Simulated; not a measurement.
# Mo/MgO/NbN: the effect of an inserted layer, part 4 of 7

The clean Mo/MgO/NbN junction against two with a changed interface. The lower electrode is Mo bcc(001), the upper one NbN rock salt(001); the barrier is MgO rock salt(001) (non-polar). In the first transport cell, after relaxation, the nearest pair of electrode and barrier is Mo–O at 2.24 Å, along the normal, at the lower face and N–Mg at 2.12 Å, along the normal, at the upper one. Added layers are forced onto the same net, whatever their own spacing. All share a net of side 3.078 Å, which strains the lower electrode by -2.3 %, the upper one by -1.5 % and the barrier by +2.4 %, against typed lattice constants near PBE's. The first steps treat the bulk electrodes alone.

PBE DFT, plane waves, PAW files (the session's first sound run).

So far, transmission at the Fermi level (a spin, zone mean): step 5 (transmission over a wide range of energy, inserted clean, atomic planes in the …) 8.0e-5; step 6 (conductance on a fine mesh, inserted clean, atomic planes in the barrier 4) 7.7e-5.

## Step 7: Relaxing the interfaces, 21 atoms, inserted 1 monolayer of W at the left face

This step: PBE DFT, plane waves, PAW files.

System of this step: Mo/1 monolayer of W/MgO/NbN. The cell holds 21 atoms: 4 Mo, 1 W, 4 O, 4 Mg, 4 N and 4 Nb. Cell: a = 3.078 Å, b = 3.078 Å, c = 40.807 Å, α = 90.0°, β = 90.0°, γ = 90.0°. Vacuum lies along c.

The new interface needs a relaxation of its own, since bond lengths at the faces set the dipole and the overlap. A short slab in vacuum serves: only the barrier and the layers next to it are taken over, and later cells can add or drop layers in the barrier's middle. The dipole correction removes the field that unlike faces would set up across the vacuum.

The input, input.yaml:

```yaml
crystal:
  lattice:
    - [3.078, 0.0, 0.0]
    - [0.0, 3.078, 0.0]
    - [0.0, 0.0, 40.8073677547]
  atoms:
    - { symbol: Mo, position: [0.5, 0.5, 0.1960430295] }
    - { symbol: Mo, position: [0.0, 0.0, 0.2352565365] }
    - { symbol: Mo, position: [0.5, 0.5, 0.2744700434] }
    - { symbol: Mo, position: [0.0, 0.0, 0.3136835504] }
    - { symbol: W, position: [0.5, 0.5, 0.371503045] }
    - { symbol: O, position: [0.5, 0.5, 0.4286005773] }
    - { symbol: Mg, position: [0.0, 0.0, 0.4286005773] }
    - { symbol: O, position: [0.0, 0.0, 0.4797915226] }
    - { symbol: Mg, position: [0.5, 0.5, 0.4797915226] }
    - { symbol: O, position: [0.5, 0.5, 0.5309824679] }
    - { symbol: Mg, position: [0.0, 0.0, 0.5309824679] }
    - { symbol: O, position: [0.0, 0.0, 0.5821734131] }
    - { symbol: Mg, position: [0.5, 0.5, 0.5821734131] }
    - { symbol: "N", position: [0.5, 0.5, 0.6397610531] }
    - { symbol: Nb, position: [0.0, 0.0, 0.6397610531] }
    - { symbol: "N", position: [0.0, 0.0, 0.6944930255] }
    - { symbol: Nb, position: [0.5, 0.5, 0.6944930255] }
    - { symbol: "N", position: [0.5, 0.5, 0.749224998] }
    - { symbol: Nb, position: [0.0, 0.0, 0.749224998] }
    - { symbol: "N", position: [0.0, 0.0, 0.8039569705] }
    - { symbol: Nb, position: [0.5, 0.5, 0.8039569705] }
kpoints:
  mp_grid: { grid: [8, 8, 1] }
scf:
  occupations: { method: fermi_dirac, width: 0.1 }
  max_iter: 150
hamiltonian:
  xc: pbe
efield:
  axis: 3
  dipole_correction: true
relax:
  f_tol: 0.04
  max_steps: 60
output:
  forces: true
```

Launch:

```
$ dft run input.yaml --threads 4 --pin off --max-ram 12288MiB --backend cpu --events-out ev --progress --plain --runs-dir out
```

Numbers of over 12 decimals in the logs are rounded to 6 here.

Output:

```text
[...]
Crystal: 21 atoms, lattice volume = 386.612 Å³
Basis set: ecut = 420 eV, 7545 PW (Γ), exchange–correlation on 48×48×576 points (8 copies of the dense FFT grid, shifted against one another)
Bands: 124, of which v1, the nominal top of the filled ones, is band 103 counted from 1 (102 counted from 0)
Symmetry: 8 space group operations
[...]
k-points: 15 of 64
[...]
SCF iter   1: F=—  HF=-59932.035825 eV  |F-HF|=—  |Δ(HF+E_count)|=         —  Δρ=1.53e-2  dr2=3.80e1  ethr=1.77e-3  p=0.052 e·Å  D=2.45e-2 V/Å  ΔV_dip=-1.00 eV  dr2_dipole=1.42e1  V_vac-E_F(+/−)=3.41/4.40 eV  ⟨swp⟩=7.4  Hψ=8272  notcnv=0
[...]
SCF iter   7: F=-59931.638989 eV  HF=-59931.639002 eV  |F-HF|=1.27e-5  |Δ(HF+E_count)|=   1.19e-5  Δρ=5.04e-5  dr2=1.76e-5  ethr=1.94e-8  p=0.024 e·Å  D=1.11e-2 V/Å  ΔV_dip=-0.45 eV  dr2_dipole=3.68e-6  V_vac-E_F(+/−)=3.48/3.93 eV  ⟨swp⟩=5.1  Hψ=6710  notcnv=0
[...]
SCF 1 converged in 7 iterations: F = -59931.638989 eV  dr2 = 1.76e-5
[...]
relax step   1: F+E_penalty+E_count = -59931.63898885 eV  Δ(F+E_penalty+E_count) = +0.000e0 eV  max|allowed force component| = 2.269e0 eV/Å  Δτ_max = 0.0000 Å  (7 SCF iters, dr2 threshold 4.00e-5 eV, accepted)
[...]
SCF iter   1: F=—  HF=-59933.207041 eV  |F-HF|=—  |Δ(HF+E_count)|=         —  Δρ=1.76e-2  dr2=1.10e1  ethr=3.10e-3  p=0.024 e·Å  D=1.11e-2 V/Å  ΔV_dip=-0.45 eV  dr2_dipole=6.31e0  V_vac-E_F(+/−)=3.56/4.01 eV  ⟨swp⟩=5.6  Hψ=4741  notcnv=0
[...]
SCF iter   8: F=-59932.945688 eV  HF=-59932.945695 eV  |F-HF|=6.83e-6  |Δ(HF+E_count)|=   8.21e-6  Δρ=3.81e-5  dr2=9.58e-6  ethr=2.94e-8  p=0.043 e·Å  D=2.00e-2 V/Å  ΔV_dip=-0.82 eV  dr2_dipole=4.23e-7  V_vac-E_F(+/−)=3.04/3.85 eV  ⟨swp⟩=4.0  Hψ=5297  notcnv=0
[...]
SCF 2 converged in 8 iterations: F = -59932.945688 eV  dr2 = 9.58e-6
relax step   2: F+E_penalty+E_count = -59932.94568828 eV  Δ(F+E_penalty+E_count) = -1.307e0 eV  max|allowed force component| = 1.061e0 eV/Å  Δτ_max = 0.1949 Å  (8 SCF iters, dr2 threshold 1.00e-4 eV, accepted)
SCF iter   1: F=—  HF=-59933.958934 eV  |F-HF|=—  |Δ(HF+E_count)|=         —  Δρ=2.15e-2  dr2=3.71e1  ethr=3.10e-3  p=0.043 e·Å  D=2.00e-2 V/Å  ΔV_dip=-0.82 eV  dr2_dipole=4.58e1  V_vac-E_F(+/−)=3.07/3.88 eV  ⟨swp⟩=5.4  Hψ=4764  notcnv=0  defer=5
[...]
SCF iter   8: F=-59933.605695 eV  HF=-59933.605700 eV  |F-HF|=5.60e-6  |Δ(HF+E_count)|=   3.24e-6  Δρ=4.78e-5  dr2=1.42e-5  ethr=3.42e-8  p=0.034 e·Å  D=1.57e-2 V/Å  ΔV_dip=-0.64 eV  dr2_dipole=1.69e-6  V_vac-E_F(+/−)=3.24/3.89 eV  ⟨swp⟩=3.1  Hψ=7351  notcnv=0
SCF 3 converged in 8 iterations: F = -59933.605695 eV  dr2 = 1.42e-5
relax step   3: F+E_penalty+E_count = -59933.60569464 eV  Δ(F+E_penalty+E_count) = -6.600e-1 eV  max|allowed force component| = 1.083e0 eV/Å  Δτ_max = 0.1951 Å  (8 SCF iters, dr2 threshold 7.04e-5 eV, accepted)
[...]
relax step   4: F+E_penalty+E_count = -59933.87712713 eV  Δ(F+E_penalty+E_count) = -2.714e-1 eV  max|allowed force component| = 5.851e-1 eV/Å  Δτ_max = 0.1944 Å  (7 SCF iters, dr2 threshold 1.00e-4 eV, accepted)
[...]
relax step   5: F+E_penalty+E_count = -59934.03545261 eV  Δ(F+E_penalty+E_count) = -1.583e-1 eV  max|allowed force component| = 4.679e-1 eV/Å  Δτ_max = 0.1947 Å  (8 SCF iters, dr2 threshold 1.00e-4 eV, accepted)
[...]
relax step   6: F+E_penalty+E_count = -59934.08285381 eV  Δ(F+E_penalty+E_count) = -4.740e-2 eV  max|allowed force component| = 3.826e-1 eV/Å  Δτ_max = 0.2000 Å  (8 SCF iters, dr2 threshold 6.39e-5 eV, accepted)
[...]
relax step   7: F+E_penalty+E_count = -59934.11403981 eV  Δ(F+E_penalty+E_count) = -3.119e-2 eV  max|allowed force component| = 9.544e-2 eV/Å  Δτ_max = 0.0747 Å  (6 SCF iters, dr2 threshold 9.36e-5 eV, accepted)
SCF iter   1: F=—  HF=-59934.122237 eV  |F-HF|=—  |Δ(HF+E_count)|=         —  Δρ=3.13e-3  dr2=3.18e-1  ethr=5.12e-4  p=0.043 e·Å  D=2.03e-2 V/Å  ΔV_dip=-0.83 eV  dr2_dipole=6.96e-2  V_vac-E_F(+/−)=3.13/3.96 eV  ⟨swp⟩=3.3  Hψ=3185  notcnv=0  defer=9
[...]
SCF iter   9: F=-59934.115744 eV  HF=-59934.115744 eV  |F-HF|=9.46e-10  |Δ(HF+E_count)|=   1.50e-8  Δρ=2.68e-6  dr2=7.13e-8  ethr=4.85e-11  p=0.044 e·Å  D=2.05e-2 V/Å  ΔV_dip=-0.83 eV  dr2_dipole=3.94e-10  V_vac-E_F(+/−)=3.14/3.97 eV  ⟨swp⟩=3.5  Hψ=7648  notcnv=0
SCF 8 converged in 9 iterations: F = -59934.115744 eV  dr2 = 7.13e-8
relax step   8: F+E_penalty+E_count = -59934.11574358 eV  Δ(F+E_penalty+E_count) = -1.704e-3 eV  max|allowed force component| = 2.336e-2 eV/Å  Δτ_max = 0.0287 Å  (9 SCF iters, accepted)
SCF converged after 9 iterations
Free energy (F): -59934.115744 eV
[...]
Internal energy: -59933.846929 eV  (E = F + TS)
E sigma→0 (E₀):  -59933.981336 eV
Entropy (-TS):   -0.268815 eV (-12.801 meV/atom)
Fermi energy:    9.726262 eV
Dipole field:    D = 0.020434 V/Å  (p = 0.043658 e·Å, saw-weighted, corrected)
Work function:   Φ+ = 3.1391 eV   Φ− = 3.9730 eV
[...]
--- Forces (eV/Å), atoms counted from 1 ---
  atom   1  Mo    -0.00000000     0.00000000    -0.00006867
  atom   2  Mo    -0.00000000     0.00000000     0.00020170
  atom   3  Mo     0.00000000     0.00000000     0.00150696
  atom   4  Mo    -0.00000000     0.00000000     0.00687951
  atom   5  W      0.00000000     0.00000000    -0.01573339
  atom   6  O      0.00000000     0.00000000     0.01113068
  atom   7  Mg     0.00000000     0.00000000     0.00538687
  atom   8  O     -0.00000000     0.00000000    -0.00378180
  atom   9  Mg    -0.00000000     0.00000000     0.00547887
  atom  10  O      0.00000000     0.00000000     0.00380361
  atom  11  Mg    -0.00000000     0.00000000     0.00174982
  atom  12  O      0.00000000     0.00000000     0.01237874
  atom  13  Mg     0.00000000     0.00000000    -0.01032248
  atom  14  N      0.00000000     0.00000000    -0.00132894
  atom  15  Nb     0.00000000     0.00000000     0.00233065
  atom  16  N      0.00000000     0.00000000    -0.02336067
  atom  17  Nb     0.00000000     0.00000000    -0.01237176
  atom  18  N      0.00000000     0.00000000     0.01392997
  atom  19  Nb     0.00000000     0.00000000     0.00922224
  atom  20  N     -0.00000000     0.00000000    -0.00428050
  atom  21  Nb    -0.00000000     0.00000000    -0.00268406
  max |Σ_I F_I| component: 6.74e-5 eV/Å
--- Relaxed structure (8 steps of the walk, 8 accepted, 0 SCFs on fresh bases) ---
  F+E_penalty+E_count = -59934.11574358 eV   max|allowed force component| = 2.336e-2 eV/Å
  atoms:
    - { symbol: Mo, position: [0.500000, 0.500000, 0.216889] }
    - { symbol: Mo, position: [0, 0.0, 0.252997] }
    - { symbol: Mo, position: [0.500000, 0.500000, 0.293036] }
    - { symbol: Mo, position: [0, 0.0, 0.332861] }
    - { symbol: W, position: [0.500000, 0.500000, 0.370357] }
    - { symbol: O, position: [0.500000, 0.500000, 0.425188] }
    - { symbol: Mg, position: [0, 0.0, 0.422747] }
    - { symbol: O, position: [0, 0.0, 0.475543] }
    - { symbol: Mg, position: [0.500000, 0.500000, 0.475679] }
    - { symbol: O, position: [0.500000, 0.500000, 0.527123] }
    - { symbol: Mg, position: [0, 0.0, 0.526875] }
    - { symbol: O, position: [0, 0.0, 0.578689] }
    - { symbol: Mg, position: [0.500000, 0.500000, 0.578290] }
    - { symbol: N, position: [0.500000, 0.500000, 0.630245] }
    - { symbol: Nb, position: [0, 0.0, 0.636545] }
    - { symbol: N, position: [0, 0.0, 0.691690] }
    - { symbol: Nb, position: [0.500000, 0.500000, 0.684598] }
    - { symbol: N, position: [0.500000, 0.500000, 0.742511] }
    - { symbol: Nb, position: [0, 0.0, 0.747638] }
    - { symbol: N, position: [0, 0.0, 0.804062] }
    - { symbol: Nb, position: [0.500000, 0.500000, 0.795360] }
```

Elapsed: 2.7 min, on 4 threads of Arm Neoverse V1, shared host; peak memory 1.6 GiB; 11 min of CPU time.

Step by step:

| step | energy less that of the first step (eV) | largest force component (eV/Å) |
| --- | --- | --- |
| 1 | 0.0000 | 2.2685 |
| 2 | -1.3067 | 1.0611 |
| 3 | -1.9667 | 1.0829 |
| 4 | -2.2381 | 0.5851 |
| 5 | -2.3965 | 0.4679 |
| 6 | -2.4439 | 0.3826 |
| 7 | -2.4751 | 0.0954 |
| 8 | -2.4768 | 0.0234 |

Forces are held to the 8 operations that the run works with; a distortion that breaks them can't arise in this run.

The atoms that moved most (Å):

```
atom     dx     dy      dz  length
 Mo1  0.000  0.000   0.851   0.851
 Mo4  0.000  0.000   0.783   0.783
 Mo3  0.000  0.000   0.758   0.758
 Mo2  0.000  0.000   0.724   0.724
Nb17  0.000  0.000  -0.404   0.404
 N14  0.000  0.000  -0.388   0.388
Nb21  0.000  0.000  -0.351   0.351
 N18  0.000  0.000  -0.274   0.274
```

Numbers from this step:

```
free energy  : -59934.1157 eV
Fermi energy : 9.726 eV
```

The largest force component on a free atom ends at 0.023 eV/Å. At one or more of this run's solves the program warned of density in the dipole ramp over its bound, where dipole, forces and levels can be off.

[end of part 4 of 7]

[Logs are printed without paths, hosts, clocks, repeated set-up lines and the standing remarks that a program may print on its own settings, such as how far it seeks lower states.]

[Hosts, paths, dates, database ids (printed as entryN), source tags and the programs' standing remarks are cut or masked in the printed files.]
